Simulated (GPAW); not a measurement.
# Calculated records

**The basis that the transmission of CN in line between two Au chains needs**

The cell holds 12 atoms: 10 Au, 1 C and 1 N. Its edges and angles: a = 9.000 Å, b = 9.000 Å, c = 28.434 Å, α = 90.0°, β = 90.0°, γ = 90.0°. Regions: left lead, 5 atoms (5 Au); channel, 2 atoms (1 C and 1 N); right lead, 5 atoms (5 Au). Vacuum lies along a and b. The structure is stacked along c, and the current runs across the ab planes.

* method: GPAW LCAO, PAW setups; Landauer transmission from Green's functions with principal layers (ASE), zero bias (and 1 further level or step)
* program: GPAW 26.7.0
* settings of one run: DZP basis, PBE, grid spacing 0.18 Å, smearing width 0.1 eV, energies (-2, 2, 0.05) eV, broadening 0.0001 eV, 1×1×3 SCF mesh, 15 k-points along the leads, period 7.8 Å, temperature 500 K, bias (0.1, 0.2, 0.5, 1, 1.5, 2) V
* cost: 6 runs, 4.1 min in all on 1 thread of Arm Neoverse V2, shared host (the runs of this entry)
* notes: The geometry was built from estimated bond lengths and not relaxed, so the numbers describe this model structure. The run had no spin polarisation, so a magnetic state, which chains and small molecules with open shells often have, wasn’t tested. Spin-orbit coupling is left out, which matters for the heavy atoms here. The currents use the zero-bias T(E) throughout, which holds only while the bias is small against the distance to the nearest feature. Within about eight thermal energies of the Fermi level ln T(E) bends sharply from one computed energy to the next, or the lead’s channel count changes, so the thermal averages, above all the thermopower, rest on an interpolation that may be rough.
* conductance: 0.168 G₀
* transmission at the Fermi level, mean of the spins: 0.141

In the dzp basis the junction conducts 0.168 G₀ at 500 K, with T = 0.141 a spin at the Fermi level; the szp basis reaches that conductance within 10 %. The conductance differs from T at the Fermi level because it averages T(E) over the thermal window, about 0.15 eV wide, in which T changes.

[Hosts, paths, dates, database ids (printed as entryN), source tags and the programs' standing remarks are cut or masked in the printed files.]
